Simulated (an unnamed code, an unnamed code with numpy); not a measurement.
# Band extrema and thermoelectric coefficients of GaP, part 3 of 3

Wanted: the gap, valleys, effective masses and constant-relaxation-time transport of GaP.

unnamed code; DFT r2SCAN, scalar-relativistic, plane waves, PAW; PAW set soft_1.

So far. Step 5 (Band mesh and path): The path shows an indirect gap of 1.85 eV (valence top at Γ, conduction bottom between Γ and X). The least direct gap is 2.36 eV. Step 8 (Curvature at the band edges): The refined gap is 1.846 eV, 51 meV under the value on the ground-state mesh, which misses an extremum. The valence top is threefold here, which spin–orbit coupling would split.

## Step 9: Boltzmann transport at constant relaxation time (continued)

Rigid bands, constant relaxation time; rows that the mesh does not resolve are left out; x, y and z agree. Transport, by row, the first 40 of 48 rows:

| T (K) | doping (cm^-3, + holes) | mu - E_VBM (eV) | S x (uV/K) | sigma/tau x (1/(Ω m s)) | kappa_e/tau x (W/(m K s)) | S² sigma/tau x (W/(m K² s)) | R_H, B along z (cm³/C) | Lorenz number (1e-8 V²/K²) | conductivity mass (m_e) | minority/majority carriers | mean S with tau ~ 1/DOS (uV/K) |
| --- | --- | --- | --- | --- | --- | --- | --- | --- | --- | --- | --- |
| 300 | -1.00e21 | 2.09 | -57.8 | 6.76e19 | 5.04e14 | 2.26e11 | -0.00404 | 2.48 | 0.417 | 2.60e-37 | -26.1 |
| 300 | -3.00e20 | 1.962 | -82.9 | 2.17e19 | 1.49e14 | 1.49e11 | -0.0159 | 2.3 | 0.39 | 1.20e-34 | -47.4 |
| 300 | -1.00e20 | 1.895 | -145.9 | 7.92e18 | 4.69e13 | 1.69e11 | -0.0515 | 1.97 | 0.356 | 4.80e-33 | -106.7 |
| 300 | -3.00e19 | 1.849 | -237 | 2.47e18 | 1.35e13 | 1.39e11 | -0.175 | 1.83 | 0.343 | 9.50e-32 | -193.3 |
| 300 | -1.00e19 | 1.816 | -327.9 | 8.32e17 | 4.44e12 | 8.94e10 | -0.527 | 1.78 | 0.339 | 1.00e-30 | -282.5 |
| 300 | -3.00e18 | 1.783 | -430.3 | 2.51e17 | 1.33e12 | 4.64e10 | -1.76 | 1.76 | 0.337 | 1.20e-29 | -384.3 |
| 300 | -1.00e18 | 1.755 | -524.5 | 8.36e16 | 4.41e11 | 2.30e10 | -5.28 | 1.76 | 0.337 | 1.10e-28 | -478.4 |
| 300 | -1.00e17 | 1.695 | -722.8 | 8.37e15 | 4.41e10 | 4.37e9 | -52.8 | 1.75 | 0.337 | 1.10e-26 | -676.5 |
| 300 | 1.00e17 | 0.1498 | 745.7 | 6.69e15 | 4.04e10 | 3.72e9 | 66.5 | 2.02 | 0.421 | 1.10e-26 | 667.3 |
| 300 | 1.00e18 | 0.09 | 547.6 | 6.70e16 | 4.04e11 | 2.01e10 | 6.64 | 2.01 | 0.421 | 1.10e-28 | 469.4 |
| 300 | 3.00e18 | 0.0611 | 453.5 | 2.01e17 | 1.21e12 | 4.14e10 | 2.2 | 2.01 | 0.42 | 1.20e-29 | 375.8 |
| 300 | 1.00e19 | 0.0283 | 351.7 | 6.76e17 | 4.03e12 | 8.35e10 | 0.654 | 1.99 | 0.417 | 1.00e-30 | 276 |
| 300 | 3.00e19 | -0.0047 | 261.8 | 2.06e18 | 1.20e13 | 1.41e11 | 0.212 | 1.95 | 0.411 | 9.40e-32 | 193.1 |
| 300 | 1.00e20 | -0.0494 | 168.6 | 7.07e18 | 3.98e13 | 2.01e11 | 0.0595 | 1.88 | 0.399 | 5.00e-33 | 125.1 |
| 300 | 3.00e20 | -0.1125 | 89.1 | 2.13e19 | 1.30e14 | 1.69e11 | 0.0184 | 2.03 | 0.396 | 1.40e-34 | 70 |
| 300 | 1.00e21 | -0.254 | 39.5 | 6.39e19 | 4.59e14 | 1.00e11 | 0.0051 | 2.39 | 0.441 | 1.80e-37 | 20.4 |
| 600 | -1.00e21 | 2.076 | -107.2 | 6.92e19 | 1.00e15 | 7.95e11 | -0.00415 | 2.41 | 0.407 | 3.90e-19 | -56.5 |
| 600 | -3.00e20 | 1.94 | -162.1 | 2.13e19 | 3.02e14 | 5.59e11 | -0.0151 | 2.37 | 0.397 | 1.80e-17 | -102.1 |
| 600 | -1.00e20 | 1.856 | -237.3 | 7.38e18 | 9.72e13 | 4.16e11 | -0.048 | 2.19 | 0.382 | 2.80e-16 | -178.1 |
| 600 | -3.00e19 | 1.784 | -334 | 2.26e18 | 2.86e13 | 2.52e11 | -0.163 | 2.11 | 0.375 | 3.80e-15 | -274.8 |
| 600 | -1.00e19 | 1.724 | -426.6 | 7.56e17 | 9.46e12 | 1.38e11 | -0.493 | 2.09 | 0.373 | 3.60e-14 | -367.4 |
| 600 | -3.00e18 | 1.661 | -529.7 | 2.27e17 | 2.83e12 | 6.38e10 | -1.65 | 2.08 | 0.372 | 4.10e-13 | -470.4 |
| 600 | -1.00e18 | 1.603 | -624.1 | 7.58e16 | 9.43e11 | 2.95e10 | -4.94 | 2.07 | 0.372 | 3.70e-12 | -564.8 |
| 600 | -1.00e17 | 1.484 | -822.5 | 7.58e15 | 9.43e10 | 5.13e9 | -49.4 | 2.07 | 0.371 | 3.70e-10 | -763.2 |
| 600 | 1.00e17 | 0.3611 | 829.5 | 6.89e15 | 7.09e10 | 4.74e9 | 58.1 | 1.71 | 0.409 | 3.70e-10 | 776.9 |
| 600 | 1.00e18 | 0.2419 | 631.2 | 6.89e16 | 7.09e11 | 2.75e10 | 5.81 | 1.71 | 0.409 | 3.70e-12 | 578.7 |
| 600 | 3.00e18 | 0.1848 | 536.6 | 2.07e17 | 2.13e12 | 5.95e10 | 1.93 | 1.71 | 0.409 | 4.10e-13 | 484.4 |
| 600 | 1.00e19 | 0.1216 | 433.1 | 6.90e17 | 7.11e12 | 1.29e11 | 0.579 | 1.72 | 0.409 | 3.60e-14 | 381.8 |
| 600 | 3.00e19 | 0.0619 | 339.2 | 2.07e18 | 2.14e13 | 2.38e11 | 0.192 | 1.72 | 0.408 | 3.80e-15 | 290.4 |
| 600 | 1.00e20 | -0.0102 | 238.1 | 6.91e18 | 7.31e13 | 3.92e11 | 0.0563 | 1.76 | 0.408 | 2.80e-16 | 196 |
| 600 | 3.00e20 | -0.0942 | 150.9 | 2.05e19 | 2.33e14 | 4.67e11 | 0.0181 | 1.9 | 0.413 | 1.80e-17 | 117 |
| 600 | 1.00e21 | -0.245 | 78.5 | 6.33e19 | 8.45e14 | 3.90e11 | 0.00509 | 2.22 | 0.445 | 3.00e-19 | 47.4 |
| 900 | -1.00e21 | 2.054 | -148.4 | 7.04e19 | 1.46e15 | 1.55e12 | -0.00419 | 2.3 | 0.4 | 6.60e-13 | -88.1 |
| 900 | -3.00e20 | 1.901 | -222.6 | 2.12e19 | 4.47e14 | 1.05e12 | -0.0147 | 2.34 | 0.398 | 1.60e-11 | -151 |
| 900 | -1.00e20 | 1.796 | -305.3 | 7.19e18 | 1.49e14 | 6.70e11 | -0.0454 | 2.3 | 0.392 | 1.90e-10 | -232.4 |
| 900 | -3.00e19 | 1.695 | -404.5 | 2.17e18 | 4.45e13 | 3.56e11 | -0.153 | 2.28 | 0.389 | 2.30e-9 | -331.4 |
| 900 | -1.00e19 | 1.608 | -497.8 | 7.26e17 | 1.48e13 | 1.80e11 | -0.461 | 2.27 | 0.388 | 2.10e-8 | -424.7 |
| 900 | -3.00e18 | 1.514 | -601.1 | 2.18e17 | 4.44e12 | 7.88e10 | -1.54 | 2.27 | 0.388 | 2.40e-7 | -528 |
| 900 | -1.00e18 | 1.428 | -695.6 | 7.27e16 | 1.48e12 | 3.52e10 | -4.62 | 2.27 | 0.388 | 2.10e-6 | -622.5 |
| 900 | -1.00e17 | 1.249 | -893.5 | 7.27e15 | 1.56e11 | 5.81e9 | -46.2 | 2.39 | 0.388 | 2.10e-4 | -820.3 |

Mean of the diagonal. The Seebeck coefficient by p-type doping:

| p-type doping (cm^-3) | 300 K (μV/K) | 600 K (μV/K) | 900 K (μV/K) |
| --- | --- | --- | --- |
| 1.0e17 | 746 | 830 | 877 |
| 1.0e18 | 548 | 631 | 679 |
| 3.0e18 | 454 | 537 | 585 |
| 1.0e19 | 352 | 433 | 481 |
| 3.0e19 | 262 | 339 | 387 |
| 1.0e20 | 169 | 238 | 285 |
| 3.0e20 | 89.1 | 151 | 196 |
| 1.0e21 | 39.5 | 78.5 | 113 |

The density of states by energy, zero at the valence-band maximum; read off at these points:

| energy (eV) | density of states (states/eV/cell) |
| --- | --- |
| -1.44 | 1.33 |
| -1.40 | 1.26 |
| -1.20 | 1.20 |
| -1.00 | 0.811 |
| -0.80 | 0.614 |
| -0.60 | 0.467 |
| -0.40 | 0.325 |
| -0.20 | 0.202 |
| 0.00 | 0.014 |
| 0.20 | 0 |
| 0.40 | 0 |
| 0.60 | 0 |
| 0.80 | 0 |
| 1.00 | 0 |
| 1.20 | 0 |
| 1.40 | 0 |
| 1.60 | 0 |
| 1.80 | 0 |
| 2.00 | 0.169 |
| 2.20 | 0.445 |
| 2.40 | 0.666 |
| 2.60 | 0.798 |
| 2.80 | 1.16 |
| 3.00 | 1.48 |
| 3.12 | 1.88 |
| 3.20 | 1.75 |

Settings: bands on 18×18×18 points, 1247 star functions (5 a point), sums on 108×108×108; no shift of the gap.

The thermal density-of-states mass of electrons, 1.2 mₑ, agrees with 1.2 mₑ from the curvature and the valley count.

## Step 10: Outcome

```yaml
gap: 1.846 eV, indirect
valence_band_maximum: Γ
conduction_band_minimum: Γ–X at 0.85
electron_masses_m: 0.225, 0.225, 1.03
electron_valleys: 6
hole_masses_along_100_from_the_top_branch_down_m: 0.368, 0.368, 0.126
hole_masses_along_111_from_the_top_branch_down_m: 0.859, 0.859, 0.0904
seebeck_coefficient_at_300_k_n_type_1e19_cm_minus3_x_y_z: -328, -328, -328 µV/K
seebeck_coefficient_at_300_k_p_type_1e19_cm_minus3_x_y_z: 352, 352, 352 µV/K
```

GaP has an indirect gap of 1.85 eV at this level, from Γ to Γ–X at 0.85, with conductivity masses of 0.30 mₑ (from the curvature) for electrons and 0.42 mₑ (thermal average) for holes. The conduction valley is strongly anisotropic: its heaviest mass is 4.6 times its lightest. A second conduction valley lies only 0.197 eV higher and fills at high doping or temperature. The valence top is 3-fold degenerate, so holes have several branches whose masses depend on direction. Spin–orbit coupling, left out here, would split a branch off, which lowers the hole density of states and the p-type Seebeck coefficient. At 1e20 cm⁻³ and 300 K the power factor over τ is larger for holes, by a factor of 1.2; equal relaxation times are assumed, which favours heavy bands. Between 1e17 and 1e18 cm⁻³ the Seebeck coefficient of holes falls by 198 µV/K, the (k/e) ln 10 = 198 µV/K a decade of a non-degenerate gas. Semilocal functionals usually give gaps that are too small, and light masses that are too light along with them. Spin–orbit coupling is left out, which can shift and split bands of the heavier elements. The PAW files were made for PBE, whichever functional acts on the valence electrons.

Wall times in the study that this comes from, which may hold more runs than are used here (unnamed code, GaP, 2 atoms), all on 4 threads of Arm Neoverse N1, shared host:

| run | level | k-mesh | cutoff | dense mesh | runs | wall time |
| --- | --- | --- | --- | --- | --- | --- |
| SCF | r2SCAN | 6×6×6 | 500 eV | – | 1 | 1.7 s |
| cell relaxation | r2SCAN | 8×8×8 | 500 eV | – | 2 | 6.2 to 11 s each |
| SCF, dense-mesh levels and bands, from a saved state | r2SCAN | 8×8×8 | 500 eV | 18×18×18 | 1 | 12 s |
| SCF and states at listed k-points, from a saved state | r2SCAN | 8×8×8 | 500 eV | – | 3 | 6.4 to 12 s each |
| SCF | r2SCAN, spin-orbit | 8×8×8 | 500 eV | – | 1 | 10 s |
| SCF, dense-mesh levels and bands, from a saved state | r2SCAN, spin-orbit | 8×8×8 | 500 eV | 18×18×18 | 1 | 57 s |
| SCF and states at listed k-points, from a saved state | r2SCAN, spin-orbit | 8×8×8 | 500 eV | – | 3 | 14 to 49 s each |
| SCF | PBEsol | 8×8×8 | 420 eV | – | 1 | 1.4 s |
| SCF, dense-mesh levels and bands, from a saved state | PBEsol | 8×8×8 | 420 eV | 18×18×18 | 1 | 5.6 s |
| SCF and states at listed k-points, from a saved state | PBEsol | 8×8×8 | 420 eV | – | 3 | 1.7 to 5.3 s each |

Each time is that of one step. Some steps read the files of earlier runs, which need not all be listed here.

[Launcher and loader lines and one remark on files are left out of these logs.]

[Logs are printed without paths, hosts, clocks, repeated set-up lines and the standing remarks that a program may print on its own settings, such as how far it seeks lower states.]

[Hosts, paths, dates, database ids (printed as entryN), source tags and the programs' standing remarks are cut or masked in the printed files.]
